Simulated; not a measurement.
**I on Ni(111): change of the work function**

How does one ordered layer of I (fcc site) change the work function of Ni(111), and what dipole does each adsorbate carry?

Main program and level: unnamed code; plane-wave DFT, PBE, built-in PAW, in the first sound run; inputs show where later runs differ.

Report form: the programs' logs are mostly left out.

## 1. The starting structure

The cell holds 4 atoms: 4 Ni. Cell: a = 2.489 Å, b = 2.489 Å, c = 24.097 Å, α = 90.0°, β = 90.0°, γ = 60.0°. Vacuum lies along c.

## 2. The clean slab

The bare slab comes first, as the zero from which every change is counted. The two lowest layers are held at bulk places and the upper ones relax. The dipole correction removes the false field that a one-sided slab makes across the periodic vacuum, so each face gets a flat vacuum level of its own.

input.yaml reads:

```yaml
crystal:
  lattice:
    - [2.4890158698, 0.0, 0.0]
    - [1.2445079349, 2.1555509736, 0.0]
    - [0.0, 0.0, 24.0968188426]
  atoms:
    - { symbol: Ni, position: [0.0, 0.0, 0.3734932839], spin: 0.7 }
    - { symbol: Ni, position: [0.3333333333, 0.3333333333, 0.4578310946], spin: 0.7 }
    - { symbol: Ni, position: [0.6666666667, 0.6666666667, 0.5421689054], spin: 0.7 }
    - { symbol: Ni, position: [0.0, 0.0, 0.6265067161], spin: 0.7 }
magnetization:
  spin_polarized: true
kpoints:
  mp_grid: { grid: [14, 14, 1] }
hamiltonian:
  xc: pbe
scf:
  occupations: { method: fermi_dirac, width: 0.1 }
  convergence: { dr2_threshold: 1.0e-08 }
efield:
  axis: 3
  dipole_correction: true
  ramp_position: 0.97
  ramp_width: 0.06
relax:
  f_tol: 0.02
  max_steps: 60
  constraints: [{ sites: [0, 1] }]
output:
  write_potential: true
  write_density: true
  volumetric_format: npy
```

Started as:

```bash
dft run input.yaml --threads 8 --pin off --max-ram 12288MiB --backend cpu --events-out ev --progress --plain --runs-dir out
```

It took 24 s on 8 threads of Intel Xeon Platinum 8259CL at 2.50GHz (Skylake/Cascade Lake), shared host; peak memory 0.73 GiB; 2.8 min of CPU time.

The steps of the relaxation:

```
step  energy less that of the first step (eV)  largest force component (eV/Å)
   1                                   0.0000                          0.1401
   2                                  -0.0013                          0.0830
   3                                  -0.0020                          0.0023
```

Forces are held to the 6 operations that the run works with; a distortion that breaks them can't arise in this run.

The atoms that moved most (Å):

```
atom     dx     dy      dz  length
 Ni4  0.000  0.000  -0.032   0.032
 Ni3  0.000  0.000  -0.007   0.007
```

This step gave:

| Quantity | Value |
| --- | --- |
| energy at zero smearing | -23357.5819 eV |
| total moment | 2.648 μB |
| site moments | 0.7003, 0.7056, 0.7067, 0.7019 μB |
| work function, upper face | 5.074 eV |
| dipole along the normal | 2.97e-4 e·Å |

Running mean over 2.032 Å of the planar mean; the ramp of the sawtooth is left out. Electron's electrostatic potential energy less the Fermi level against z:

z (Å), electron's electrostatic potential energy less the Fermi level (eV) and a bar from the least value:
```
      3.0        5.1 ##############################
      3.5        5.1 ##############################
      4.0        5.1 ##############################
      4.5        5.1 ##############################
      5.0        5.1 ##############################
      5.5        5.1 ##############################
      6.0        5.0 ##############################
      6.5        4.9 ##############################
      7.0        4.4 #############################
      7.5        2.2 #########################
      8.0       -3.2 ##############
      8.5       -8.4 ####
      9.0      -10.0 #
      9.5      -10.3 #
     10.0      -10.3 #
     10.5      -10.4 #
     11.0      -10.4 
     11.5      -10.4 
     12.0      -10.5 
     12.5      -10.5 
     13.0      -10.4 
     13.5      -10.5 
     14.0      -10.6 
     14.5      -10.5 
     15.0      -10.2 #
     15.5       -8.8 ####
     16.0       -4.0 #############
     16.5        1.7 ########################
     17.0        4.3 ############################
     17.5        4.9 ##############################
     18.0        5.0 ##############################
     18.5        5.1 ##############################
     19.0        5.1 ##############################
     19.5        5.1 ##############################
     20.0        5.1 ##############################
     20.5        5.1 ##############################
     21.0        5.1 ##############################
```

Site moment by atom:

```
atom  site moment (μB)
 Ni1             0.700
 Ni2             0.706
 Ni3             0.707
 Ni4             0.702
```

The relaxation took 3 steps and lowered the energy by 0.0020 eV; the largest force on the free atoms ends at 0.0023 eV/Å.

The work function of the upper face is 5.07 eV.

## 3. The covered slab

System of this step: Ni16I (I/Ni(111)). The cell holds 17 atoms: 16 Ni and 1 I. Its edges and angles: a = 4.978 Å, b = 4.978 Å, c = 26.422 Å, α = 90.0°, β = 90.0°, γ = 60.0°. Vacuum lies along c.

The clean slab as it ended is repeated in the plane and the adsorbate is set on one face; the cell's size fixes the coverage, and the k-mesh shrinks with it to keep the sampling density about even. Adsorbate and upper layers relax, since the dipole depends on the height.

input.yaml reads:

```yaml
crystal:
  lattice:
    - [4.9780317395, 0.0, 0.0]
    - [2.4890158698, 4.3111019473, 0.0]
    - [0.0, 0.0, 26.422477619]
  atoms:
    - { symbol: Ni, position: [0.0, 0.0, 0.3406190793], spin: 0.7 }
    - { symbol: Ni, position: [0.1666666667, 0.1666666667, 0.4175336282], spin: 0.71 }
    - { symbol: Ni, position: [0.3333333333, 0.3333333333, 0.4942002125], spin: 0.71 }
    - { symbol: Ni, position: [0.0, 0.0, 0.570133493], spin: 0.7 }
    - { symbol: Ni, position: [0.0, 0.5, 0.3406190793], spin: 0.7 }
    - { symbol: Ni, position: [0.1666666667, 0.6666666667, 0.4175336282], spin: 0.71 }
    - { symbol: Ni, position: [0.3333333333, 0.8333333333, 0.4942002125], spin: 0.71 }
    - { symbol: Ni, position: [0.0, 0.5, 0.570133493], spin: 0.7 }
    - { symbol: Ni, position: [0.5, 0.0, 0.3406190793], spin: 0.7 }
    - { symbol: Ni, position: [0.6666666667, 0.1666666667, 0.4175336282], spin: 0.71 }
    - { symbol: Ni, position: [0.8333333333, 0.3333333333, 0.4942002125], spin: 0.71 }
    - { symbol: Ni, position: [0.5, 0.0, 0.570133493], spin: 0.7 }
    - { symbol: Ni, position: [0.5, 0.5, 0.3406190793], spin: 0.7 }
    - { symbol: Ni, position: [0.6666666667, 0.6666666667, 0.4175336282], spin: 0.71 }
    - { symbol: Ni, position: [0.8333333333, 0.8333333333, 0.4942002125], spin: 0.71 }
    - { symbol: Ni, position: [0.5, 0.5, 0.570133493], spin: 0.7 }
    - { symbol: I, position: [0.1666666667, 0.1666666667, 0.6593809207] }
magnetization:
  spin_polarized: true
kpoints:
  mp_grid: { grid: [7, 7, 1] }
hamiltonian:
  xc: pbe
scf:
  occupations: { method: fermi_dirac, width: 0.1 }
  convergence: { dr2_threshold: 1.0e-08 }
efield:
  axis: 3
  dipole_correction: true
  ramp_position: 0.97
  ramp_width: 0.06
relax:
  f_tol: 0.02
  max_steps: 60
  constraints: [{ sites: [0, 1, 4, 5, 8, 9, 12, 13] }]
output:
  bader: true
  dos: { projected: true, e_range: [-8, 4] }
  write_potential: true
  write_density: true
  volumetric_format: npy
  elf: true
```

It took 4.9 min on 8 threads; peak memory 5.1 GiB.

Relaxation path:

```
step  energy less that of the first step (eV)  largest force component (eV/Å)
   1                                   0.0000                          1.0208
   2                                  -0.1256                          0.2102
   3                                  -0.1381                          0.1289
   4                                  -0.1415                          0.0208
   5                                  -0.1417                          0.0037
```

The run keeps the 6 symmetry operations that it works with, so distortions that break them were not tested.

The atoms that moved most (Å):

```
atom      dx      dy      dz  length
 I17   0.000   0.000  -0.204   0.204
Ni16   0.000   0.000  -0.041   0.041
Ni15   0.000   0.000   0.036   0.036
 Ni4  -0.018  -0.011   0.023   0.031
Ni12   0.018  -0.011   0.023   0.031
 Ni8   0.000   0.021   0.023   0.031
 Ni3  -0.002  -0.001  -0.008   0.008
Ni11   0.002  -0.001  -0.008   0.008
```

This step gave:

| Item | Value |
| --- | --- |
| energy at zero smearing | -100944.8458 eV |
| total moment | 10.36 μB |
| work function, upper face | 4.356 eV |
| work function, lower face | 5.074 eV |
| dipole along the normal | 0.08517 e·Å |
| step between the vacuum levels | -0.7181 eV |

Running mean over 2.032 Å of the planar mean; the ramp of the sawtooth is left out. Electron's electrostatic potential energy less the Fermi level against z:

```
z (Å)  electron's electrostatic potential energy less the Fermi level (eV)
    4                                                                 5.07
    5                                                                 5.07
    6                                                                 5.02
    7                                                                 4.39
    8                                                                -3.19
    9                                                                -10.1
   10                                                                -10.3
   11                                                                -10.4
   12                                                                -10.4
   13                                                                -10.4
   14                                                                -10.6
   15                                                                -10.3
   16                                                                -5.94
   17                                                                0.323
   18                                                                 1.82
   19                                                                 3.75
   20                                                                 4.32
   21                                                                 4.35
   22                                                                 4.36
   23                                                                 4.36
```

The density of states has structure finer than the step of the table below, so its rows give means over 0.5 eV, whole bins alone (the curve runs from -8 to 1.98 eV). Peaks (eV: height): total -2.14: 59.0, -2.08: 60.8, -1.62: 75.7, -1.53: 63.6, -0.93: 62.4, -0.69: 75.9, -0.63: 79.8; up -3.31: 36.1, -2.08: 42.3, -1.62: 38.1, -0.96: 35.8, -0.81: 36.7, -0.69: 52.0, -0.63: 53.9; down -1.62: 37.7, -1.50: 39.4, -1.44: 31.5, -1.26: 29.7, -0.99: 34.9, -0.93: 35.1, 0.09: 42.7.

The density of states by energy, zero at the Fermi level; means over each step; values in states/eV a cell:

```
energy (eV)  total     up   down
       -7.5   1.05  0.515  0.534
       -7.0   2.13   1.05   1.08
       -6.5   2.56   1.26   1.31
       -6.0   1.78  0.854  0.924
       -5.5   4.88   2.39   2.49
       -5.0   6.11   3.51   2.60
       -4.5   11.4   7.62   3.83
       -4.0   20.8   13.1   7.68
       -3.5   25.6   14.3   11.3
       -3.0   25.5   12.5   13.1
       -2.5   36.9   23.3   13.7
       -2.0   39.8   21.9   18.0
       -1.5   47.5   20.7   26.8
       -1.0   45.0   27.3   17.7
       -0.5   42.0   20.3   21.7
        0.0   28.6   2.62   26.0
        0.5   9.68   2.69   6.99
        1.0   6.10   2.45   3.66
        1.5   5.36   2.80   2.57
```

Projected DOS per atom over height of the atomic layer and energy from the Fermi level. Layers: Ni4 Ni4 Ni4 Ni4 I from below.

Values in states/eV, 22 rows by 5 columns, each cell a mean:
```
0.27 0.23 0.22 0.27 0.15
0.24 0.22 0.21 0.24 0.16
0.39 0.35 0.34 0.35 0.24
0.86 0.83 0.80 0.83 0.31
1.91 1.76 1.74 1.69 0.45
2.79 2.39 2.39 2.89 0.59
3.23 2.54 2.30 2.91 0.43
3.47 2.50 2.60 2.91 0.47
2.96 2.15 2.18 2.76 0.37
2.43 2.45 2.46 2.31 0.41
1.60 1.88 1.87 1.69 0.72
1.22 1.71 1.83 1.36 1.62
0.99 1.60 1.57 1.16 2.07
0.62 1.30 1.23 0.82 1.62
0.36 0.68 0.73 0.49 1.12
0.23 0.33 0.36 0.32 0.83
0.23 0.24 0.27 0.30 0.68
0.08 0.12 0.12 0.11 0.17
0.10 0.17 0.16 0.13 0.12
0.09 0.16 0.16 0.11 0.09
0.05 0.12 0.12 0.06 0.04
0.02 0.09 0.09 0.03 0.01
```
Columns: height of the atomic layer (Å) from 9 to 17.2; rows upwards: energy from the Fermi level (eV) from -7.96 to 1.95.

Projected DOS per atom, spin up over height of the atomic layer and energy from the Fermi level. Layers: Ni4 Ni4 Ni4 Ni4 I from below.

Values in states/eV, 22 rows by 5 columns, each cell a mean:
```
0.14 0.11 0.10 0.14 0.08
0.07 0.07 0.06 0.07 0.06
0.17 0.16 0.16 0.16 0.13
0.17 0.13 0.12 0.15 0.11
0.16 0.15 0.18 0.18 0.16
1.21 1.24 1.28 1.32 0.43
2.01 1.52 1.36 1.79 0.26
1.49 1.19 1.23 1.34 0.21
1.70 0.96 0.93 1.32 0.23
1.74 1.57 1.60 1.63 0.22
0.88 1.08 1.10 0.94 0.23
0.76 0.84 0.83 0.77 0.73
0.63 1.01 1.07 0.78 1.09
0.40 0.83 0.73 0.48 0.80
0.21 0.45 0.49 0.30 0.57
0.14 0.23 0.24 0.20 0.46
0.11 0.12 0.14 0.15 0.34
0.04 0.07 0.07 0.06 0.10
0.05 0.09 0.08 0.07 0.06
0.05 0.08 0.08 0.06 0.04
0.03 0.06 0.06 0.03 0.02
0.01 0.04 0.05 0.01 0.01
```
Columns: height of the atomic layer (Å) from 9 to 17.2; rows upwards: energy from the Fermi level (eV) from -7.96 to 1.95.

Projected DOS per atom, spin down over height of the atomic layer and energy from the Fermi level. Layers: Ni4 Ni4 Ni4 Ni4 I from below.

Values in states/eV, 22 rows by 5 columns, each cell a mean:
```
0.13 0.13 0.12 0.12 0.07
0.17 0.15 0.16 0.16 0.11
0.22 0.18 0.18 0.19 0.11
0.69 0.70 0.68 0.69 0.20
1.76 1.60 1.56 1.51 0.29
1.58 1.15 1.11 1.56 0.15
1.22 1.02 0.95 1.12 0.17
1.98 1.31 1.37 1.57 0.26
1.26 1.19 1.25 1.44 0.14
0.69 0.88 0.85 0.68 0.19
0.72 0.80 0.77 0.75 0.49
0.46 0.87 1.00 0.59 0.88
0.35 0.59 0.50 0.38 0.98
0.22 0.47 0.50 0.34 0.82
0.15 0.23 0.24 0.19 0.55
0.08 0.11 0.12 0.12 0.37
0.12 0.12 0.13 0.15 0.34
0.03 0.06 0.05 0.05 0.07
0.05 0.08 0.08 0.07 0.06
0.05 0.08 0.08 0.06 0.04
0.03 0.06 0.06 0.03 0.02
0.01 0.04 0.05 0.01 0.01
```
Columns: height of the atomic layer (Å) from 9 to 17.2; rows upwards: energy from the Fermi level (eV) from -7.96 to 1.95.

Site moment by atom:

```
atom  site moment (μB)
 Ni1             0.701
 Ni2             0.700
 Ni3             0.707
 Ni4             0.635
 Ni5             0.701
 Ni6             0.702
 Ni7             0.707
 Ni8             0.635
 Ni9             0.701
Ni10             0.702
Ni11             0.707
Ni12             0.635
Ni13             0.706
Ni14             0.702
Ni15             0.591
Ni16             0.708
 I17             0.040
```

Spin density in the ca plane at fractional y = 0.167, with atoms of Ni and I within 0.2 Å of it.

Ten even steps from '0' (0.0 e/Å³) to '9' (2.0 e/Å³), each cell a mean:
```
00000000000000000000000000000000000000000000
00000000000000000000000000000000000000000000
00000000100000000000000000000000000000000000
00000004720000000000000000000000000000000000
00000005820000000000000000000000000000000000
00000001100000000000000000000000000000000000
00000000000000000000000000000000000000000000
00000000000000000000000000000000000000000000
00000000000000000000000000000000000000000000
00000002310000000000000000000000000000000000
00000006920000000000000000000000000000000000
00000002410000000000000000000000000000000000
00000000000000000000000000000000000000000000
```
Columns run along c (16.0 Å, from fractional 0.31 to 0.91 of the cell), rows up along a (5.0 Å). Atoms in or near the plane, at fractional coordinates: Ni at (0.42, 0.17), Ni at (0.42, 0.67), I at (0.65, 0.17).

Valence density in the ca plane at fractional y = 0.167, with atoms of Ni and I within 0.2 Å of it. It is the smooth field of the valence electrons, not physical close to the nuclei.

Ten steps, logarithmic in the rise over the least value, from '0' (0 e/Å³) to '9' (42 e/Å³), each cell a mean:
```
12321111111123311123211111100000000000000000
12221111111123211122210000000000000000000000
01111124531111110111100000000000000000000000
00111148962111100011000000000000000000000000
00111148972111100011000000000000000000000000
01111125641111110111100000000000000000000000
12221111211112211122210000000000000000000000
12321111111123311123211111100000000000000000
01211112321112211112111223210000000000000000
01111136752111110011111356521000000000000000
00111149972111100001112478631000000000000000
01111137852111100011111367521000000000000000
01211113321112111112111233210000000000000000
```
Columns run along c (16.0 Å, from fractional 0.31 to 0.91 of the cell), rows up along a (5.0 Å). Atoms in or near the plane, at fractional coordinates: Ni at (0.42, 0.17), Ni at (0.42, 0.67), I at (0.65, 0.17).

ELF in the ca plane at fractional y = 0.167, with atoms of Ni and I within 0.2 Å of it. It is the smooth field of the valence electrons, not physical close to the nuclei.

Ten even steps from '0' (0.00) to '9' (0.78), each cell a mean:
```
22222332233222222222224789999631000000000000
22222322223222222222222468886420000000000000
22222223332322223222222123332100000000000000
33333236742333333333332100000000000000000000
33333236742333333333332100000000000000000000
22223223432322223222222122321000000000000000
22222322222222222222222367875310000000000000
22222332233222222222223789998631000000000000
22222222222222222222226777899852000000000000
33223224532332223222246643589852000000000000
44443236852343333333356534379963100000000000
33333235542333223222246643589862100000000000
22222222222322222222226777899852000000000000
```
Columns run along c (16.0 Å, from fractional 0.31 to 0.91 of the cell), rows up along a (5.0 Å). Atoms in or near the plane, at fractional coordinates: Ni at (0.42, 0.17), Ni at (0.42, 0.67), I at (0.65, 0.17).

The relaxation took 5 steps and lowered the energy by 0.14 eV; the largest force on the free atoms ends at 0.0037 eV/Å.

By hand: a sheet of dipoles makes a step −p/(ε₀A) in the electron's potential. With e/ε₀ = 180.95 V·Å, p = 0.08517 e·Å and A = 21.46 Å², that is −180.95 × (0.08517) / 21.46 = -0.718 eV, and the two vacuum levels of the run differ by -0.718 eV.

The covered face has 4.36 eV, -0.72 eV against the clean one; the bare back face has moved by -0.01 eV, a measure of how thin the slab is.

## 4. Work function against coverage

This step: plane-wave DFT, PBE, built-in PAW; work function against coverage.

The runs are now put side by side.

Numbers from this step:

| Item | Value |
| --- | --- |
| work function of the clean face | 5.074 eV |
| largest change of the work function | -0.7174 eV |

Table of work function of the covered face by coverage:

```
coverage (adsorbates/nm²)  work function of the covered face (eV)
                     0.00                                    5.07
                     4.66                                    4.36
```

The dipole per adsorbate comes from the change of the cell's dipole. Coverage, by row:

```
coverage (1/nm²)  coverage (ML)  work function (eV)  change (eV)  dipole per adsorbate, positive end outwards (debye)  mean height of the added atoms over the highest substrate atom (Å)
            4.66           0.25               4.356      -0.7174                                                0.403                                                               2.131
```

(Part 1 of 2 ends here.)

[Logs are printed without paths, hosts, clocks, repeated set-up lines and the standing remarks that a program may print on its own settings, such as how far it seeks lower states.]

[Hosts, paths, dates, database ids (printed as entryN), source tags and the programs' standing remarks are cut or masked in the printed files.]

[Maps of the electrostatic potential energy from the program leave out the sawtooth potential of an applied field or a dipole correction, so their vacuum need not be flat; planar profiles and work functions include it.]
